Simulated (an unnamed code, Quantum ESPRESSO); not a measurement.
# The work function of Ta(100), 5 layers, one monolayer of Al on top sites, level by level, part 2 of 6

Aim: the work function of each face of Ta(100), 5 layers, one monolayer of Al on top sites, and how it moves with functional, pseudopotentials and boundary condition.

Quantum ESPRESSO 7.5; plane-wave DFT, PBE, GBRV ultrasoft pseudopotentials; geometry and cross-check by the unnamed code with PAW datasets.

So far. Step 2 (Relaxation with the unnamed code): The relaxation lowers the energy by 15 meV an atom. Held were the atoms numbered 1, 2 and 3; the forces quoted are those on the free ones.

## (3) SCF with pw.x

A dipole correction (tefield, dipfield, eamp = 0) lets each face keep its own vacuum level; its ramp sits in the vacuum at emaxpos, and symmetry is switched off.

Level of this step: plane-wave DFT, PBE, GBRV ultrasoft pseudopotentials (Quantum ESPRESSO 7.5).

Contents of scf.in:

```
&control
  prefix = 'scf'
  outdir = './out'
  pseudo_dir = './pseudo'
  calculation = 'scf'
  tprnfor = .true.
  tefield = .true.
  dipfield = .true.
/
&system
  ibrav = 0
  nat = 6
  ntyp = 2
  ecutwfc = 40
  ecutrho = 200
  occupations = 'smearing'
  smearing = 'mv'
  degauss = 0.02
  edir = 3
  emaxpos = 0.97
  eopreg = 0.04
  eamp = 0.0
/
&electrons
  conv_thr = 1e-07
  mixing_beta = 0.4
  electron_maxstep = 120
  mixing_mode = 'local-TF'
/
ATOMIC_SPECIES
  Ta  180.9479  ta_pbe_v1.uspp.F.UPF
  Al  26.9815  al_pbe_v1.uspp.F.UPF
CELL_PARAMETERS angstrom
  3.31000000000000 0.00000000000000 0.00000000000000
  0.00000000000000 3.31000000000000 0.00000000000000
  0.00000000000000 0.00000000000000 25.62000000000000
ATOMIC_POSITIONS crystal
  Ta  0.000000000000 0.000000000000 0.323965651800
  Ta  0.500000000000 0.500000000000 0.388563622200
  Ta  0.000000000000 0.000000000000 0.453161592500
  Ta  0.500000000000 0.500000000000 0.518753808347
  Ta  0.000000000000 0.000000000000 0.577139481225
  Al  0.000000000000 0.000000000000 0.686887400604
K_POINTS automatic
  8 8 1 0 0 0
```

Command:

```console
OMP_NUM_THREADS=1 mpirun -n 4 pw.x -nk 4 -in scf.in > scf.out
```

The log of the run:

```text
Program PWSCF v.7.5 starts
[citation notice left out]

     Parallel version (MPI & OpenMP), running on       4 processor cores
     Number of MPI processes:                 4
     Threads/MPI process:                     1

     MPI processes distributed on     1 nodes
[...]
Current dimensions of program PWSCF are:
     Max number of different atomic species (ntypx) = 10
     Max number of k-points (npk) =  40000
     Max angular momentum in pseudopotentials (lmaxx) =  4
     Presently no symmetry can be used with electric field

     K-points division:     npool     =       4
     Subspace diagonalization in iterative solution of the eigenvalue problem:
     a serial algorithm will be used

     G-vector sticks info
     --------------------
     sticks:   dense  smooth     PW     G-vecs:    dense   smooth      PW
     Sum         621     497    149                90381    64803   10985

     Using Slab Decomposition

     bravais-lattice index     =            0
     lattice parameter (alat)  =       6.2550  a.u.
     unit-cell volume          =    1894.2257 (a.u.)^3
     number of atoms/cell      =            6
     number of atomic types    =            2
     number of electrons       =        68.00
     number of Kohn-Sham states=           41
     kinetic-energy cutoff     =      40.0000  Ry
     charge density cutoff     =     200.0000  Ry
     scf convergence threshold =      1.0E-07
     mixing beta               =       0.4000
     number of iterations used =            8  local-TF  mixing
     Exchange-correlation= SLA  PW   PBE  PBE
                           (   1   4   3   4   0   0   0)

     celldm(1)=   6.254993  celldm(2)=   0.000000  celldm(3)=   0.000000
     celldm(4)=   0.000000  celldm(5)=   0.000000  celldm(6)=   0.000000

     crystal axes: (cart. coord. in units of alat)
               a(1) = (   1.000000   0.000000   0.000000 )
               a(2) = (   0.000000   1.000000   0.000000 )
               a(3) = (   0.000000   0.000000   7.740181 )

     reciprocal axes: (cart. coord. in units 2 pi/alat)
               b(1) = (  1.000000  0.000000  0.000000 )
               b(2) = (  0.000000  1.000000  0.000000 )
               b(3) = (  0.000000  0.000000  0.129196 )

     PseudoPot. # 1 for Ta read from file:
     ./pseudo/ta_pbe_v1.uspp.F.UPF
     Pseudo is Ultrasoft + core correction, Zval = 13.0
     Generated by new atomic code, or converted to UPF format
     Using radial grid of  921 points,  7 beta functions with:
                l(1) =   0
                l(2) =   0
                l(3) =   1
                l(4) =   1
                l(5) =   2
                l(6) =   2
                l(7) =   3
     Q(r) pseudized with  6 coefficients,  rinner =    1.300   1.300   1.300
                                                       1.300   1.300   1.300
                                                       1.300

     PseudoPot. # 2 for Al read from file:
     ./pseudo/al_pbe_v1.uspp.F.UPF
     Pseudo is Ultrasoft + core correction, Zval =  3.0
     Generated by new atomic code, or converted to UPF format
     Using radial grid of  893 points,  3 beta functions with:
                l(1) =   0
                l(2) =   1
                l(3) =   2
     Q(r) pseudized with  8 coefficients,  rinner =    0.900   0.900   0.900
                                                       0.900   0.900

     atomic species   valence    mass     pseudopotential
     Ta               13.00   180.94790     Ta( 1.00)
     Al                3.00    26.98150     Al( 1.00)

     No symmetry found

   Cartesian axes

     site n.     atom                  positions (alat units)
         1        Ta     tau(   1) = (   0.0000000   0.0000000   2.5075529  )
         2        Ta     tau(   2) = (   0.5000000   0.5000000   3.0075529  )
         3        Ta     tau(   3) = (   0.0000000   0.0000000   3.5075529  )
         4        Ta     tau(   4) = (   0.5000000   0.5000000   4.0152485  )
         5        Ta     tau(   5) = (   0.0000000   0.0000000   4.4671642  )
         6        Al     tau(   6) = (   0.0000000   0.0000000   5.3166330  )

     number of k points=    34  Marzari-Vanderbilt smearing, width (Ry)=  0.0200
                       cart. coord. in units 2pi/alat
        k(    1) = (   0.0000000   0.0000000   0.0000000), wk =   0.0312500
        k(    2) = (   0.0000000   0.1250000   0.0000000), wk =   0.0625000
        k(    3) = (   0.0000000   0.2500000   0.0000000), wk =   0.0625000
        k(    4) = (   0.0000000   0.3750000   0.0000000), wk =   0.0625000
        k(    5) = (   0.0000000  -0.5000000   0.0000000), wk =   0.0312500
        k(    6) = (   0.1250000   0.0000000   0.0000000), wk =   0.0625000
        k(    7) = (   0.1250000   0.1250000   0.0000000), wk =   0.0625000
        k(    8) = (   0.1250000   0.2500000   0.0000000), wk =   0.0625000
        k(    9) = (   0.1250000   0.3750000   0.0000000), wk =   0.0625000
        k(   10) = (   0.1250000  -0.5000000   0.0000000), wk =   0.0625000
[...]
k(   34) = (  -0.5000000  -0.5000000   0.0000000), wk =   0.0312500

     Dense  grid:    90381 G-vectors     FFT dimensions: (  30,  30, 225)

     Smooth grid:    64803 G-vectors     FFT dimensions: (  25,  25, 200)

     Initial potential from superposition of free atoms

     starting charge      67.9920, renormalised to      68.0000

     negative rho (up, down):  4.726E-01 0.000E+00

     Adding external electric field

     Computed dipole along edir(3) :
        Dipole                0.0240 Ry au,          0.0610 Debye
        Dipole field          0.0002 Ry au,

        Potential amp.       -0.0148 Ry
        Total length         46.4782 bohr

     Starting wfcs are   69 randomized atomic wfcs

     Self-consistent Calculation

     iteration #  1     ecut=    40.00 Ry     beta= 0.40
     Davidson diagonalization with overlap
     ethr =  1.00E-02,  avg # of iterations =  2.0

     negative rho (up, down):  4.775E-01 0.000E+00

     Adding external electric field

     Computed dipole along edir(3) :
        Dipole                0.0269 Ry au,          0.0682 Debye
        Dipole field          0.0002 Ry au,

        Potential amp.       -0.0166 Ry
        Total length         46.4782 bohr

[...]
total energy              =    -715.78284034 Ry
     estimated scf accuracy    <       0.04153618 Ry

[...]
iteration # 22     ecut=    40.00 Ry     beta= 0.40
[...]
negative rho (up, down):  4.909E-01 0.000E+00

[...]
Dipole               -0.0272 Ry au,         -0.0691 Debye
[...]
total energy              =    -715.78460693 Ry
     estimated scf accuracy    <       0.00000992 Ry

     iteration # 23     ecut=    40.00 Ry     beta= 0.40
[...]
negative rho (up, down):  4.910E-01 0.000E+00

[...]
Dipole               -0.0279 Ry au,         -0.0709 Debye
[...]
total energy              =    -715.78460746 Ry
     estimated scf accuracy    <       0.00000354 Ry

     iteration # 24     ecut=    40.00 Ry     beta= 0.40
[...]
negative rho (up, down):  4.911E-01 0.000E+00

[...]
Dipole               -0.0274 Ry au,         -0.0695 Debye
[...]
total energy              =    -715.78460672 Ry
     estimated scf accuracy    <       0.00001056 Ry

     iteration # 25     ecut=    40.00 Ry     beta= 0.40
[...]
negative rho (up, down):  4.911E-01 0.000E+00

[...]
Dipole               -0.0273 Ry au,         -0.0695 Debye
[...]
total energy              =    -715.78460720 Ry
     estimated scf accuracy    <       0.00000031 Ry

     iteration # 26     ecut=    40.00 Ry     beta= 0.40
[...]
negative rho (up, down):  4.911E-01 0.000E+00

[...]
Dipole               -0.0274 Ry au,         -0.0696 Debye
[...]
total energy              =    -715.78460727 Ry
     estimated scf accuracy    <       0.00000022 Ry

     iteration # 27     ecut=    40.00 Ry     beta= 0.40
[...]
negative rho (up, down):  4.911E-01 0.000E+00

[...]
Dipole               -0.0274 Ry au,         -0.0697 Debye
[...]
total energy              =    -715.78460724 Ry
     estimated scf accuracy    <       0.00000020 Ry

     iteration # 28     ecut=    40.00 Ry     beta= 0.40
[...]
negative rho (up, down):  4.911E-01 0.000E+00

[...]
Dipole               -0.0274 Ry au,         -0.0696 Debye
[...]
total energy              =    -715.78460724 Ry
     estimated scf accuracy    <       0.00000014 Ry

     iteration # 29     ecut=    40.00 Ry     beta= 0.40
[...]
negative rho (up, down):  4.911E-01 0.000E+00

[...]
Dipole               -0.0273 Ry au,         -0.0693 Debye
[...]
End of self-consistent calculation

          k = 0.0000 0.0000 0.0000 (  8049 PWs)   bands (ev):

   -64.1520 -63.7109 -63.2240 -63.1272 -62.9223 -30.6803 -30.5017 -30.5017
   -30.2740 -30.1871 -30.1871 -29.9353 -29.7757 -29.7757 -29.6211 -29.4330
   -29.4330 -29.2784 -29.1720 -29.1720  -3.4497  -2.3788  -1.4865   0.1419
     0.4032   0.5951   1.1919   1.2326   2.9323   3.0518   4.0626   4.6016
     4.6016   4.7826   4.7826   4.8093   5.1759   5.2593   5.2593   5.5022
     6.7220

          k = 0.0000 0.1250 0.0000 (  8071 PWs)   bands (ev):

   -64.1506 -63.7089 -63.2191 -63.1291 -62.9235 -30.6843 -30.5375 -30.4933
   -30.2950 -30.2257 -30.1702 -29.9197 -29.8484 -29.7605 -29.5645 -29.4728
   -29.4412 -29.2468 -29.1944 -29.1937  -3.1306  -2.1487  -1.2771   0.2646
     0.5991   0.8163   1.1493   1.5578   2.8989   3.1358   3.9424   4.1075
     4.2115   4.3386   4.8198   4.8677   4.9181   5.0368   6.1034   6.1058
     6.1468

          k = 0.0000 0.2500 0.0000 (  8121 PWs)   bands (ev):

   -64.1474 -63.7041 -63.2058 -63.1351 -62.9263 -30.6975 -30.6183 -30.4733
   -30.3533 -30.3017 -30.1283 -29.9419 -29.9175 -29.7160 -29.5346 -29.4952
   -29.4643 -29.2553 -29.2330 -29.2045  -2.2496  -1.5199  -0.7567   0.3730
     0.9577   0.9965   1.4395   2.4420   3.1498   3.3350   3.3613   3.5278
     3.8390   4.2564   4.2784   4.5573   4.6949   5.3809   5.9111   6.0816
     6.2666

          k = 0.0000 0.3750 0.0000 (  8136 PWs)   bands (ev):

   -64.1442 -63.6993 -63.1883 -63.1452 -62.9293 -30.7155 -30.6936 -30.4529
   -30.4083 -30.3768 -30.0837 -30.0038 -29.9433 -29.6451 -29.5508 -29.4989
   -29.4793 -29.3327 -29.2355 -29.1951  -1.0425  -0.6723  -0.3063   0.2804
     0.8818   1.2057   2.0409   2.8503   2.9072   3.0211   3.3657   3.5173
     3.8335   4.0340   4.1067   4.4569   4.7584   5.3711   5.4481   5.8559
     5.9793

          k = 0.0000-0.5000 0.0000 (  8144 PWs)   bands (ev):

   -64.1428 -63.6973 -63.1769 -63.1535 -62.9305 -30.7240 -30.7240 -30.4444
   -30.4244 -30.4134 -30.0645 -30.0282 -29.9566 -29.5799 -29.5627 -29.5417
   -29.4646 -29.3731 -29.2380 -29.1906  -0.2387  -0.1773  -0.0897   0.1941
     0.7090   1.2556   1.9739   2.6799   2.8256   2.9507   3.1135   3.6193
     3.7176   3.9017   3.9401   4.8825   5.1526   5.1757   5.2025   6.1394
     6.1711

          k = 0.1250 0.0000 0.0000 (  8071 PWs)   bands (ev):

   -64.1506 -63.7089 -63.2191 -63.1291 -62.9235 -30.6843 -30.5375 -30.4933
   -30.2950 -30.2257 -30.1702 -29.9197 -29.8484 -29.7605 -29.5645 -29.4728
   -29.4412 -29.2468 -29.1944 -29.1937  -3.1306  -2.1487  -1.2771   0.2646
     0.5991   0.8163   1.1493   1.5578   2.8989   3.1358   3.9424   4.1075
     4.2115   4.3386   4.8198   4.8677   4.9181   5.0368   6.1034   6.1058
     6.1468

[...]
the Fermi energy is     4.1481 ev

!    total energy              =    -715.78460718 Ry
     estimated scf accuracy    <       0.00000009 Ry
     smearing contrib. (-TS)   =      -0.00191254 Ry
     internal energy E=F+TS    =    -715.78269464 Ry

     The total energy is F=E-TS. E is the sum of the following terms:
     one-electron contribution =   -5190.17118389 Ry
     hartree contribution      =    2593.13331969 Ry
     xc contribution           =    -214.94520539 Ry
     ewald contribution        =    2096.20037002 Ry
     electric field correction =       0.00000494 Ry

     convergence has been achieved in  29 iterations

     negative rho (up, down):  4.911E-01 0.000E+00

     Forces acting on atoms (cartesian axes, Ry/au):

     atom    1 type  1   force =    -0.00000012    0.00000014    0.05253764
     atom    2 type  1   force =     0.00000023   -0.00000026   -0.05642251
     atom    3 type  1   force =    -0.00000006   -0.00000005    0.00401565
     atom    4 type  1   force =    -0.00000008    0.00000006    0.00113055
     atom    5 type  1   force =    -0.00000004    0.00000010   -0.00103776
     atom    6 type  2   force =     0.00000006    0.00000001   -0.00022358

     Total force =     0.077215     Total SCF correction =     0.000652

[...]
=------------------------------------------------------------------------------=
   JOB DONE.
=------------------------------------------------------------------------------=
[key lines of the parts left out:]
Dipole field         -0.0002 Ry au,
```

Read from the output:

```
free energy             : -9738.7457 eV
Fermi energy            : 4.148 eV
dipole along the normal : -0.01443 e·Å
```

The run needed 29 iterations to bring the estimated error under 1e-07 Ry; the largest force on any atom, held or free, is 1.45 eV/Å.

## (4) Electrostatic potential

The vacuum level is read from the electrostatic potential (plot_num = 11), averaged over planes.

Contents of pot.in:

```
&inputpp
  prefix = 'scf'
  outdir = './out'
  filplot = 'pot.dat'
  plot_num = 11
/
```

Command:

```console
OMP_NUM_THREADS=1 mpirun -n 4 pp.x -in pot.in > pot.out
```

The log of the run:

```text
[banner, memory and clock lines left out]
Program POST-PROC v.7.5 starts

          URL

     ./out/scf.save/

     IMPORTANT: XC functional enforced from input :
     Exchange-correlation= PBE
                           (   1   4   3   4   0   0   0)
     Any further DFT definition will be discarded
     Please, verify this is what you really want

     negative rho (up, down):  4.911E-01 0.000E+00

     Adding external electric field

     Computed dipole along edir(3) :
        Dipole               -0.0273 Ry au,         -0.0693 Debye
        Dipole field         -0.0002 Ry au,

        Potential amp.        0.0168 Ry
        Total length         46.4782 bohr

     Calling punch_plot, plot_num =  11

     Adding external electric field

     Computed dipole along edir(3) :
        Dipole               -0.0273 Ry au,         -0.0693 Debye
        Dipole field         -0.0002 Ry au,

        Potential amp.        0.0168 Ry
        Total length         46.4782 bohr

     Writing data to file  pot.dat
     Message from routine chdens:
     namelist plot not found or invalid, exiting
```

This step gave:

* work function of the upper face: 4.229 eV
* slope of the potential above: 3.68e-4 eV/Å
* upper vacuum line continued to the top atoms, over the Fermi level: 4.227 eV
* work function of the lower face: 3.990 eV
* slope of the potential below: -0.001105 eV/Å
* lower vacuum line continued to the bottom atoms, over the Fermi level: 3.984 eV

Electrostatic potential energy of an electron, with the sawtooth; zero at the Fermi level. Potential energy, planar mean against z:

| z (Å) | potential energy, planar mean (eV) |
| --- | --- |
| 0.0 | 4.05 |
| 0.5 | 3.99 |
| 1.0 | 3.99 |
| 1.5 | 3.99 |
| 2.0 | 3.99 |
| 2.5 | 3.99 |
| 3.0 | 3.99 |
| 3.5 | 3.99 |
| 4.0 | 3.99 |
| 4.5 | 3.97 |
| 5.0 | 3.95 |
| 5.5 | 3.87 |
| 6.0 | 3.64 |
| 6.5 | 3.03 |
| 7.0 | 1.32 |
| 7.5 | -2.77 |
| 8.0 | -5.15 |
| 8.5 | -5.48 |
| 9.0 | -6.14 |
| 9.5 | -5.44 |
| 10.0 | -4.92 |
| 10.5 | -5.81 |
| 11.0 | -5.89 |
| 11.5 | -4.94 |
| 12.0 | -5.37 |
| 12.5 | -5.91 |
| 13.0 | -5.16 |
| 13.5 | -5.48 |
| 14.0 | -7.49 |
| 14.5 | -6.17 |
| 15.0 | -5.07 |
| 15.5 | -2.98 |
| 16.0 | 1.48 |
| 16.5 | 1.98 |
| 17.0 | -2.28 |
| 17.5 | -7.83 |
| 18.0 | -5.24 |
| 18.5 | 0.457 |
| 19.0 | 2.98 |
| 19.5 | 3.83 |
| 20.0 | 4.11 |
| 20.5 | 4.19 |
| 21.0 | 4.22 |
| 21.5 | 4.23 |
| 22.0 | 4.23 |
| 22.5 | 4.23 |
| 23.0 | 4.23 |
| 23.5 | 4.23 |
| 24.0 | 4.23 |
| 24.5 | 4.23 |
| 25.0 | 4.19 |
| 25.5 | 4.08 |

Electrostatic potential energy in the ca plane at fractional y = 0.000, with atoms of Ta and Al within 0.2 Å of it. With pseudopotentials it is smooth inside the atoms' cores, unlike the true potential.

Ten even steps from '0' (-25 eV) to '9' (4 eV), each cell a mean:
```
65248973365347863365247620002789999999999999
22368985322358874222368751025899999999999999
44689987644678987544688876567899999999999999
78899998888889988878899998889999999999999999
88999899988899899888899999899999999999999999
66789988766788988766789987778999999999999999
22478986433468985322478864346899999999999999
43258974244247873243257730003799999999999999
76247873377337863486247610001689999999999999
```
Columns run along c (16.0 Å, from fractional 0.32 to 0.94 of the cell; values clipped at the 3rd and 97th percentile), rows up along a (3.3 Å). Atoms in or near the plane, at fractional coordinates: Ta at (0.32, 0.00), Ta at (0.45, 0.00), Ta at (0.58, 0.00), Al at (0.69, 0.00).

The vacuum is flat to 1.1 meV/Å, so its level is well defined. Inside the slab the curve depends on the local part of the pseudopotentials; only the vacuum level has a meaning of its own.

## (5) Macroscopic average

average.x takes the planar mean and smooths it over a window of one repeat.

Contents of avg.in:

```
1
pot.dat
1.0
619
3
3.1274967363
```

Command:

```console
OMP_NUM_THREADS=1 average.x < avg.in > avg.out
```

The log of the run:

```text
[banner, memory and clock lines left out]
Program AVERAGE v.7.5 starts

          URL

     Reading header from file  pot.dat
     Reading data from file  pot.dat
     Output written to file avg.dat

[...]
```

Read from the output:

- average.x's running mean inside the slab, on the run's own zero: -1.354 eV
- mean potential by an exact Fourier window inside the slab, on the run's own zero: -1.355 eV

The potential energy (planar mean) oscillates, so the rows of the table below give means over windows of 1.66 Å about each position, cut where the curve ends. Its maxima inside the range that stand out by 2 % of the span (Å: eV): 9.9: -4.89, 11.6: -4.89, 13.2: -4.98, 16.3: 2.32. Its minima: 9.1: -6.16, 10.8: -6.19, 12.4: -5.95, 14.0: -7.54, 17.6: -8.13.

Electrostatic potential energy of an electron, with the sawtooth; zero at the Fermi level; window 1.6550 Å. Potential energy against z; means over each step:

| z (Å) | planar mean (eV) | running mean (eV) |
| --- | --- | --- |
| 0.83 | 4.00 | 4.01 |
| 2.49 | 3.99 | 3.99 |
| 4.15 | 3.98 | 3.97 |
| 5.81 | 3.63 | 3.44 |
| 7.47 | -1.95 | -1.82 |
| 9.13 | -5.59 | -5.54 |
| 10.79 | -5.52 | -5.50 |
| 12.45 | -5.41 | -5.48 |
| 14.11 | -6.25 | -6.02 |
| 15.77 | -0.936 | -1.45 |
| 17.43 | -4.41 | -3.39 |
| 19.09 | 2.54 | 1.90 |
| 20.75 | 4.19 | 4.17 |
| 22.41 | 4.23 | 4.23 |
| 24.07 | 4.23 | 4.22 |

Where the running mean is not flat inside, average.x's window, rounded to the grid, doesn't match the spacings there.

(Continued in part 3 of 6.)

[Logs are printed without paths, hosts, clocks, repeated set-up lines and the standing remarks that a program may print on its own settings, such as how far it seeks lower states.]

[Hosts, paths, dates, database ids (printed as entryN), source tags and the programs' standing remarks are cut or masked in the printed files.]

[Maps of the electrostatic potential energy from the unnamed code leave out the sawtooth potential of an applied field or a dipole correction, so their vacuum need not be flat; planar profiles and work functions include it.]
